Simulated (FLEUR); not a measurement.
## Magnetic state of 1 ML Fe on Ru(0001), fcc site, 1 substrate layers from several starts

Aim: find out whether 1 ML Fe on Ru(0001), fcc site, 1 substrate layers carries moments, and which collinear order costs least.

Calculated with FLEUR MaX-R8.1; LDA (VWN); all-electron FLAPW film, Dirac cores, scalar-relativistic bands.

## 1. Starting point

The cell holds 2 atoms: 1 Ru and 1 Fe. Its edges and angles: a = 2.706 Å, b = 2.706 Å, c = 16.094 Å, α = 90.0°, β = 90.0°, γ = 120.0°. Pseudomorphic film on a typed substrate lattice, hard-sphere layer spacings, unrelaxed. Vacuum lies along c.

As a file:

```cif
data_structure
_symmetry_space_group_name_H-M 'P 1'
_symmetry_Int_Tables_number 1
_cell_length_a 2.7058
_cell_length_b 2.7058
_cell_length_c 16.0945
_cell_angle_alpha 90.000
_cell_angle_beta 90.000
_cell_angle_gamma 120.000
_cell_volume 102.05
loop_
_atom_site_label
_atom_site_type_symbol
_atom_site_fract_x
_atom_site_fract_y
_atom_site_fract_z
_atom_site_occupancy
Ru1 Ru 0.00000 0.00000 0.43493 1
Fe2 Fe 0.66667 0.33333 0.56507 1
```

## 2. Run 1 (ferro +)

The parallel start is the test of whether parallel moments hold.

inpgen writes inp.xml from crystal.txt; cutoffs, mixing, functional, smearing and local orbitals are then set in the file. The k list default-1 (kpts.xml, not shown) is a Γ-centred 12×12×1 mesh; where the ranks do not divide the number of points, some are split in two of half the weight.

Input file inp.xml:

```
<?xml version="1.0" encoding="UTF-8" standalone="no"?>
<fleurInput fleurInputVersion="0.39">
   <comment>
      FeRu
   </comment>
   <calculationSetup>
      <cutoffs Kmax="3.6" Gmax="10.8" GmaxXC="10.8" numbands="0"/>
      <scfLoop itmax="120" minDistance="0.00002" maxIterBroyd="15" imix="Anderson" alpha="0.03" precondParam="0.0" spinf="2.0" sdNocoIR="T"/>
      <coreElectrons ctail="T" frcor="F" kcrel="0" coretail_lmax="0"/>
      <xcFunctional name="vwn" relativisticCorrections="F"/>
      <magnetism jspins="2"/>
      <soc l_soc="F" theta="0.0" phi="0.0" spav="F"/>
      <expertModes spex="0" secvar="F"/>
      <geometryOptimization l_f="F" forcealpha="1.0" forcemix="BFGS" epsdisp="0.00001" epsforce="0.00001"/>
      <ldaU l_linMix="F" mixParam="0.05" spinf="1.0"/>
   </calculationSetup>
   <cell>
      <bzIntegration valenceElectrons="30.0" mode="hist" fermiSmearingEnergy="0.00293995">
         <kPointListSelection listName="default-1"/>
         <xi:include xmlns:xi="http://www.w3.org/2001/XInclude" href="kpts.xml"> </xi:include>
      </bzIntegration>
      <xi:include xmlns:xi="http://www.w3.org/2001/XInclude" href="sym.xml"> </xi:include>
      <filmLattice scale="1.0" dVac="9.46" dTilda="11.96">
         <bravaisMatrixFilm>
            <row-1>    5.1132214524806576    -0.0000001170874307</row-1>
            <row-2>   -2.5566106248470737     4.4281797315674236</row-2>
         </bravaisMatrixFilm>
         <vacuumEnergyParameters vacuum="1" spinUp="-.25" spinDown="-.25"/>
         <vacuumEnergyParameters vacuum="2" spinUp="-.25" spinDown="-.25"/>
      </filmLattice>
   </cell>
   <atomSpecies>
      <species name="Ruthenium (Ru)" element="Ru" atomicNumber="44">
         <mtSphere radius="2.35" gridPoints="777" logIncrement="0.016"/>
         <atomicCutoffs lmax="8" lnonsphr="6"/>
         <electronConfig flipSpins="F">
            <coreConfig>(1s1/2) (2s1/2) (2p1/2) (2p3/2) (3s1/2) (3p1/2) (3p3/2) (4s1/2) (3d3/2) (3d5/2)</coreConfig>
            <valenceConfig>(4p1/2) (4p3/2) (5s1/2) (4d3/2) (4d5/2)</valenceConfig>
            <stateOccupation state="(5s1/2)" spinUp="0.500000" spinDown="0.500000"/>
            <stateOccupation state="(4d3/2)" spinUp="1.400000" spinDown="1.400000"/>
            <stateOccupation state="(4d5/2)" spinUp="2.100000" spinDown="2.100000"/>
         </electronConfig>
         <energyParameters s="5" p="5" d="4" f="4"/>
         <lo type="SCLO" l="1" n="4" eDeriv="0"/>
      </species>
      <species name="Iron (Fe) 2.800" element="Fe" atomicNumber="26">
         <mtSphere radius="2.35" gridPoints="777" logIncrement="0.016"/>
         <atomicCutoffs lmax="8" lnonsphr="6"/>
         <electronConfig flipSpins="F">
            <coreConfig>(1s1/2) (2s1/2) (2p1/2) (2p3/2)</coreConfig>
            <valenceConfig>(3s1/2) (3p1/2) (3p3/2) (4s1/2) (3d3/2) (3d5/2)</valenceConfig>
            <stateOccupation state="(3d3/2)" spinUp="1.4" spinDown="1.0"/>
            <stateOccupation state="(3d5/2)" spinUp="3.0" spinDown="0.6"/>
         </electronConfig>
         <energyParameters s="4" p="4" d="3" f="4"/>
         <lo type="SCLO" l="0" n="3" eDeriv="0"/>
         <lo type="SCLO" l="1" n="3" eDeriv="0"/>
      </species>
   </atomSpecies>
   <atomGroups>
      <atomGroup species="Ruthenium (Ru)">
         <filmPos label="                   1">.0000000000 .0000000000 -1.9789870430</filmPos>
         <force calculate="T" relaxXYZ="TTT"/>
      </atomGroup>
      <atomGroup species="Iron (Fe) 2.800">
         <filmPos label="                   2">-1.000/3.000 1.000/3.000 1.9789870430</filmPos>
         <force calculate="T" relaxXYZ="TTT"/>
      </atomGroup>
   </atomGroups>
   <output dos="F" band="F" slice="F">
      <bandDOS minEnergy="-.5*Htr" maxEnergy="0.5*Htr" sigma="0.015" storeEVData="T"/>
      <plotting iplot="0" polar="F">
         <plot TwoD="T" vec1="  1.0  0.0  0.0" vec2="  0.0  1.0  0.0" vec3="  0.0  0.0  1.0" zero="  0.0  0.0 -0.5" file="plot"/>
      </plotting>
      <moessbauerParams electricFieldGradient="F" isomerShift="F" coreHyperfine="F" valenceHyperfine="F"/>
   </output>
</fleurInput>
```

Input file crystal.txt:

```
FeRu
&input film=T cartesian=F /
2.70580026699  -0.00000006196  0.00000000000
-1.35290007984  2.34329179976  0.00000000000
0.00000000000  0.00000000000  1.00000000000
1.8897261246
1.0 1.0 1.0

2
44 0.00000000000  0.00000000000  -1.97898704299
26 0.66666666667  0.33333333333  1.97898704299 : 2.800

&kpt div1=12 div2=12 div3=1 gamma=T /
```

Run with:

```console
$ OMP_NUM_THREADS=1 inpgen -f crystal.txt > inpgen.log  # inp.xml is then edited as shown
$ OMP_NUM_THREADS=1 mpirun -n 4 fleur_MPI > fleur.log
```

The log of the run:

```text
Welcome to FLEUR        (www.flapw.de)
      MaX-Release 8.1          (www.max-centre.eu)

 ========== k-point set info ==========
 Selected k-point list: default-1
 k-point list type: mesh
 0 x 0 x 0
 Number of k points: 20

 ------------Calculation Setup---------------------------
 Number of MPI-tasks      :            4
 Number of PE/node        :            4
 Number of OMP-threads    :            1
 k-points in parallel     :            4
 pe's per k-point         :            1
 No of k-point loops      :            5
 Eigenvalue solver        :       lapack
 Number of basis functions:          231
 Approximate size of matrices (H+S) per k-point:         0.002 GB
 --------------------------------------------------------
 Iteration:     1   Distance:      38.04928829 me/bohr^3
 Iteration:     2   Distance:      15.07124236 me/bohr^3
 Iteration:     3   Distance:      14.19150076 me/bohr^3
 Iteration:     4   Distance:      12.39226406 me/bohr^3
 Iteration:     5   Distance:       7.10591633 me/bohr^3
 Iteration:     6   Distance:       7.06074941 me/bohr^3
 Iteration:     7   Distance:       5.35386221 me/bohr^3
 Iteration:     8   Distance:       3.17637099 me/bohr^3
 Iteration:     9   Distance:       3.01073882 me/bohr^3
 Iteration:    10   Distance:       1.51517255 me/bohr^3
[... 18 iterations left out ...]
 Iteration:    29   Distance:       0.00070775 me/bohr^3
 Iteration:    30   Distance:       0.00059023 me/bohr^3
 Iteration:    31   Distance:       0.00065349 me/bohr^3
 Iteration:    32   Distance:       0.00041146 me/bohr^3
 Iteration:    33   Distance:       0.00035024 me/bohr^3
 Iteration:    34   Distance:       0.00012714 me/bohr^3
 Iteration:    35   Distance:       0.00008087 me/bohr^3
 Iteration:    36   Distance:       0.00007275 me/bohr^3
 Iteration:    37   Distance:       0.00008143 me/bohr^3
 Iteration:    38   Distance:       0.00001789 me/bohr^3

 ********************************************************************
 Run finished successfully
 Stop message:
   all done
 ********************************************************************

--- out.xml (last complete iteration) ---
<iteration numberForCurrentRun="   38" overallNumber="   38">
         [... left out ...]
         <bandgap value="0.0554882377" units="eV"/>
         <sumValenceSingleParticleEnergies value="-33.9103098944" units="Htr"/>
         <FermiEnergy value="-0.1788824254" units="Htr"/>
         <valenceDensity>
            <mtCharges spin="1">
               <mtCharge atomType="1" total="5.8940426" s="0.1496914" p="3.0746603" d="2.6505198" f="0.0152673"/>
               <mtCharge atomType="2" total="8.6658768" s="1.1957379" p="3.1431640" d="4.3140612" f="0.0098236"/>
            </mtCharges>
            <mtCharges spin="2">
               <mtCharge atomType="1" total="6.2117942" s="0.1602754" p="3.0748864" d="2.9585948" f="0.0143324"/>
               <mtCharge atomType="2" total="6.1295847" s="1.1923418" p="3.1426402" d="1.7820993" f="0.0095314"/>
            </mtCharges>
            <spinDependentCharge spin="1" total="16.1149313" interstitial="1.4270472" mtSpheres="14.5599194" vacuum1="0.0532206" vacuum2="0.0747442"/>
            <spinDependentCharge spin="2" total="13.8850690" interstitial="1.4340068" mtSpheres="12.3413789" vacuum1="0.0470497" vacuum2="0.0626336"/>
            <totalCharge value="30.0000002758"/>
         </valenceDensity>
         [... left out ...]
         <allElectronCharges>
            <spinDependentCharge spin="1" total="36.1149312" interstitial="1.4296335" mtSpheres="34.5573179" vacuum1="0.0532206" vacuum2="0.0747593"/>
            <spinDependentCharge spin="2" total="33.8850690" interstitial="1.4365885" mtSpheres="32.3387821" vacuum1="0.0470497" vacuum2="0.0626486"/>
            <totalCharge value="70.0000002171"/>
         </allElectronCharges>
         <magneticMomentsInMTSpheres units="muBohr">
            <globalMagMoment atomType="1" vec="0.00000   0.00000  -0.31776"/>
            <localMagMoment atomType="1" vec="0.00000   0.00000  -0.31776"/>
            <globalMagMoment atomType="2" vec="0.00000   0.00000   2.53629"/>
            <localMagMoment atomType="2" vec="0.00000   0.00000   2.53629"/>
         </magneticMomentsInMTSpheres>
         <moessbauerParams unitsHFF="kG" unitsIS="e/bohr^3" unitsEFG="Htr/bohr^2">
         </moessbauerParams>
         <totalEnergy value="    -5797.9377579418" units="Htr">
            <sumOfEigenvalues value="    -3470.2596019407">
               <coreElectrons value="-3436.3492920463"/>
               <valenceElectrons value="-33.9103098944"/>
            </sumOfEigenvalues>
            <densityCoulombPotentialIntegral value="-9224.1959439088"/>
            <densityEffectivePotentialIntegral value="-9466.5548820211"/>
            <chargeDenXCDenIntegral value="-182.9015156163"/>
            <FockExchangeEnergyValence value="0.0000000000"/>
            <FockExchangeEnergyCore value="0.0000000000"/>
            <atomTypeDependentContributions atomType="1">
               <electronNucleiInteractionDifferentMTs value="5464.1972993993"/>
               <MadelungTerm value="-12.8635495652"/>
            </atomTypeDependentContributions>
            <atomTypeDependentContributions atomType="2">
               <electronNucleiInteractionDifferentMTs value="1517.6961986384"/>
               <MadelungTerm value="-4.4765028486"/>
            </atomTypeDependentContributions>
            <tkbTimesEntropy value="0.0029978294"/>
            <freeEnergy value="-5797.9407557712"/>
            <extrapolationTo0K value="-5797.9392568565"/>
         </totalEnergy>
         <densityConvergence units="me/bohr^3">
            <chargeDensity spin="1" distance="0.0000092457"/>
            <chargeDensity spin="2" distance="0.0000142354"/>
            <overallChargeDensity distance="0.0000178865"/>
            <spinDensity distance="0.0000160104"/>
         </densityConvergence>
      </iteration>
```

Wall time 40 s (4 MPI ranks of Arm Neoverse N1, shared host); peak memory 0.25 GiB.

This step gave:

```yaml
free_energy: -157770.0053 eV
program_s_band_gap_on_this_mesh_in_a_metal_only_a_level_spacing: 0.05549 eV
magnetization: 2.230 μB
final_state: ferromagnetic, with opposed induced moments
largest_moment: 2.536 μB
```

After 38 cycles the largest moment stands at 2.54 μB.

## 3. Order 2, typed as antiferro q=(0,1/2,0) +-

An opposed order shows whether neighbours prefer unlike signs.

This order needs a doubled cell of 4 atoms. The mesh is halved along the doubled vector, so that both cells sample the same points. The k list default-1 (kpts.xml, not shown) is a Γ-centred 12×6×1 mesh.

inp.xml: that of step 2 with these lines changed.

```diff
@@ -17,3 +17,3 @@
    <cell>
-      <bzIntegration valenceElectrons="30.0" mode="hist" fermiSmearingEnergy="0.00293995">
+      <bzIntegration valenceElectrons="60.0" mode="hist" fermiSmearingEnergy="0.00293995">
          <kPointListSelection listName="default-1"/>
@@ -24,4 +24,4 @@
          <bravaisMatrixFilm>
-            <row-1>    5.1132214524806576    -0.0000001170874307</row-1>
-            <row-2>   -2.5566106248470737     4.4281797315674236</row-2>
+            <row-1>    5.1132209479426800     0.0000000000000000</row-1>
+            <row-2>   -5.1132209479426800     8.8563602199323661</row-2>
          </bravaisMatrixFilm>
@@ -58,2 +58,15 @@
       </species>
+      <species name="Iron (Fe) -2.800" element="Fe" atomicNumber="26">
+         <mtSphere radius="2.35" gridPoints="777" logIncrement="0.016"/>
+         <atomicCutoffs lmax="8" lnonsphr="6"/>
+         <electronConfig flipSpins="F">
+            <coreConfig>(1s1/2) (2s1/2) (2p1/2) (2p3/2)</coreConfig>
+            <valenceConfig>(3s1/2) (3p1/2) (3p3/2) (4s1/2) (3d3/2) (3d5/2)</valenceConfig>
+            <stateOccupation state="(3d3/2)" spinUp="1.0" spinDown="1.4"/>
+            <stateOccupation state="(3d5/2)" spinUp="0.6" spinDown="3.0"/>
+         </electronConfig>
+         <energyParameters s="4" p="4" d="3" f="4"/>
+         <lo type="SCLO" l="0" n="3" eDeriv="0"/>
+         <lo type="SCLO" l="1" n="3" eDeriv="0"/>
+      </species>
    </atomSpecies>
@@ -64,4 +77,12 @@
       </atomGroup>
+      <atomGroup species="Ruthenium (Ru)">
+         <filmPos label="                   2">.0000000000 1.000/2.000 -1.9789870430</filmPos>
+         <force calculate="T" relaxXYZ="TTT"/>
+      </atomGroup>
       <atomGroup species="Iron (Fe) 2.800">
-         <filmPos label="                   2">-1.000/3.000 1.000/3.000 1.9789870430</filmPos>
+         <filmPos label="                   3">-1.000/3.000 1.000/6.000 1.9789870430</filmPos>
+         <force calculate="T" relaxXYZ="TTT"/>
+      </atomGroup>
+      <atomGroup species="Iron (Fe) -2.800">
+         <filmPos label="                   4">-1.000/3.000 -1.000/3.000 1.9789870430</filmPos>
          <force calculate="T" relaxXYZ="TTT"/>
```

Input file crystal.txt:

```
FeRu
&input film=T cartesian=F /
2.70580000000  0.00000000000  0.00000000000
-2.70580000000  4.68658400000  0.00000000000
0.00000000000  0.00000000000  1.00000000000
1.8897261246
1.0 1.0 1.0

4
44 0.00000000000  0.00000000000  -1.97898704299
44 0.00000000000  0.50000000000  -1.97898704299
26 0.66666650000  0.16666650000  1.97898704299 : 2.800
26 0.66666650000  0.66666650000  1.97898704299 : -2.800

&kpt div1=12 div2=6 div3=1 gamma=T /
```

The log of the run:

```text
[banner, memory and clock lines left out]
Welcome to FLEUR        (www.flapw.de)
      MaX-Release 8.1          (www.max-centre.eu)

 ========== k-point set info ==========
 Selected k-point list: default-1
 k-point list type: mesh
 0 x 0 x 0
 Number of k points: 40

 ------------Calculation Setup---------------------------
 Number of PE/node        :            4
 Number of OMP-threads    :            1
 k-points in parallel     :            4
 pe's per k-point         :            1
 No of k-point loops      :           10
 Eigenvalue solver        :       lapack
 Number of basis functions:          462
 Approximate size of matrices (H+S) per k-point:         0.006 GB
 Iteration:     1   Distance:      39.55981575 me/bohr^3
 Iteration:     2   Distance:      18.71990676 me/bohr^3
 Iteration:     3   Distance:      14.18478427 me/bohr^3
 Iteration:     4   Distance:      13.21739328 me/bohr^3
 Iteration:     5   Distance:       8.41495998 me/bohr^3
 Iteration:     6   Distance:       7.78368133 me/bohr^3
 Iteration:     7   Distance:       3.34466619 me/bohr^3
 Iteration:     8   Distance:       2.72986906 me/bohr^3
 Iteration:     9   Distance:       1.93838869 me/bohr^3
 Iteration:    10   Distance:       0.72806420 me/bohr^3
[... 18 iterations left out ...]
 Iteration:    29   Distance:       0.00022679 me/bohr^3
 Iteration:    30   Distance:       0.00017697 me/bohr^3
 Iteration:    31   Distance:       0.00019155 me/bohr^3
 Iteration:    32   Distance:       0.00015142 me/bohr^3
 Iteration:    33   Distance:       0.00009326 me/bohr^3
 Iteration:    34   Distance:       0.00008325 me/bohr^3
 Iteration:    35   Distance:       0.00006244 me/bohr^3
 Iteration:    36   Distance:       0.00003832 me/bohr^3
 Iteration:    37   Distance:       0.00002072 me/bohr^3
 Iteration:    38   Distance:       0.00000847 me/bohr^3

 ********************************************************************
 Run finished successfully
 Stop message:
   all done
 ********************************************************************

--- out.xml (last complete iteration) ---
<iteration numberForCurrentRun="   38" overallNumber="   38">
         [... left out ...]
         <bandgap value="0.0000004827" units="eV"/>
         <sumValenceSingleParticleEnergies value="-68.3513040061" units="Htr"/>
         <FermiEnergy value="-0.1818280789" units="Htr"/>
         <valenceDensity>
            <mtCharges spin="1">
               <mtCharge atomType="1" total="6.0581117" s="0.1532038" p="3.0763447" d="2.8098019" f="0.0149287"/>
               <mtCharge atomType="2" total="6.0451599" s="0.1564097" p="3.0763057" d="2.7939855" f="0.0146799"/>
               <mtCharge atomType="3" total="8.6902198" s="1.2108774" p="3.1656140" d="4.3016270" f="0.0091409"/>
               <mtCharge atomType="4" total="6.0936008" s="1.1825039" p="3.1318952" d="1.7659096" f="0.0101440"/>
            </mtCharges>
            <mtCharges spin="2">
               <mtCharge atomType="1" total="6.0451598" s="0.1564097" p="3.0763057" d="2.7939854" f="0.0146799"/>
               <mtCharge atomType="2" total="6.0581119" s="0.1532038" p="3.0763447" d="2.8098020" f="0.0149287"/>
               <mtCharge atomType="3" total="6.0936008" s="1.1825039" p="3.1318952" d="1.7659096" f="0.0101440"/>
               <mtCharge atomType="4" total="8.6902198" s="1.2108774" p="3.1656140" d="4.3016270" f="0.0091409"/>
            </mtCharges>
            <spinDependentCharge spin="1" total="30.0000003" interstitial="2.8690919" mtSpheres="26.8870923" vacuum1="0.1052532" vacuum2="0.1385629"/>
            <spinDependentCharge spin="2" total="30.0000003" interstitial="2.8690919" mtSpheres="26.8870923" vacuum1="0.1052532" vacuum2="0.1385629"/>
            <totalCharge value="60.0000005481"/>
         </valenceDensity>
         [... left out ...]
         <magneticMomentsInMTSpheres units="muBohr">
            <globalMagMoment atomType="1" vec="0.00000   0.00000   0.01295"/>
            <localMagMoment atomType="1" vec="0.00000   0.00000   0.01295"/>
            <globalMagMoment atomType="2" vec="0.00000   0.00000  -0.01295"/>
            <localMagMoment atomType="2" vec="0.00000   0.00000  -0.01295"/>
            <globalMagMoment atomType="3" vec="0.00000   0.00000   2.59662"/>
            <localMagMoment atomType="3" vec="0.00000   0.00000   2.59662"/>
            <globalMagMoment atomType="4" vec="0.00000   0.00000  -2.59662"/>
            <localMagMoment atomType="4" vec="0.00000   0.00000  -2.59662"/>
         </magneticMomentsInMTSpheres>
         [... left out ...]
         <totalEnergy value="   -11595.8794466008" units="Htr">
            <sumOfEigenvalues value="    -6941.5820765493">
               <coreElectrons value="-6873.2307725432"/>
               <valenceElectrons value="-68.3513040061"/>
            </sumOfEigenvalues>
            <densityCoulombPotentialIntegral value="-18449.4584708525"/>
            <densityEffectivePotentialIntegral value="-18934.1532854309"/>
            <chargeDenXCDenIntegral value="-365.7854101145"/>
            <FockExchangeEnergyValence value="0.0000000000"/>
            <FockExchangeEnergyCore value="0.0000000000"/>
         [... left out ...]
            <tkbTimesEntropy value="0.0051835204"/>
            <freeEnergy value="-11595.8846301212"/>
            <extrapolationTo0K value="-11595.8820383610"/>
         </totalEnergy>
         <densityConvergence units="me/bohr^3">
            <chargeDensity spin="1" distance="0.0000050904"/>
            <chargeDensity spin="2" distance="0.0000062383"/>
            <overallChargeDensity distance="0.0000084724"/>
            <spinDensity distance="0.0000076077"/>
         </densityConvergence>
      </iteration>
```

Elapsed: 5.4 min, on 4 MPI ranks; peak memory 1.1 GiB; 21 min of CPU time.

Spin moment in the muffin-tin sphere by atom:

```csv
atom,spin moment in the muffin-tin sphere (μB)
Ru1,0.01
Ru2,-0.01
Fe3,2.60
Fe4,-2.60
```

This step gave:

- free energy: -315540.0955 eV
- program's band gap on this mesh (in a metal only a level spacing): 4.83e-7 eV
- magnetization: 0 μB
- final state: antiferromagnetic

It lies 42.4 meV a seeded atom under the first start, and its largest moment is 2.60 μB against 2.54 μB.

(Part 1 of 3 ends here.)

[Logs and program files are shortened in this print: banners, set-up blocks, solver, clock and traceback lines can be left out without a mark of their own.]

[Logs are printed without paths, hosts, clocks, repeated set-up lines and the standing remarks that a program may print on its own settings, such as how far it seeks lower states.]

[Hosts, paths, dates, database ids (printed as entryN), source tags and the programs' standing remarks are cut or masked in the printed files.]

[Where a cell is said to come from a database of computed structures, the database is the Materials Project.]
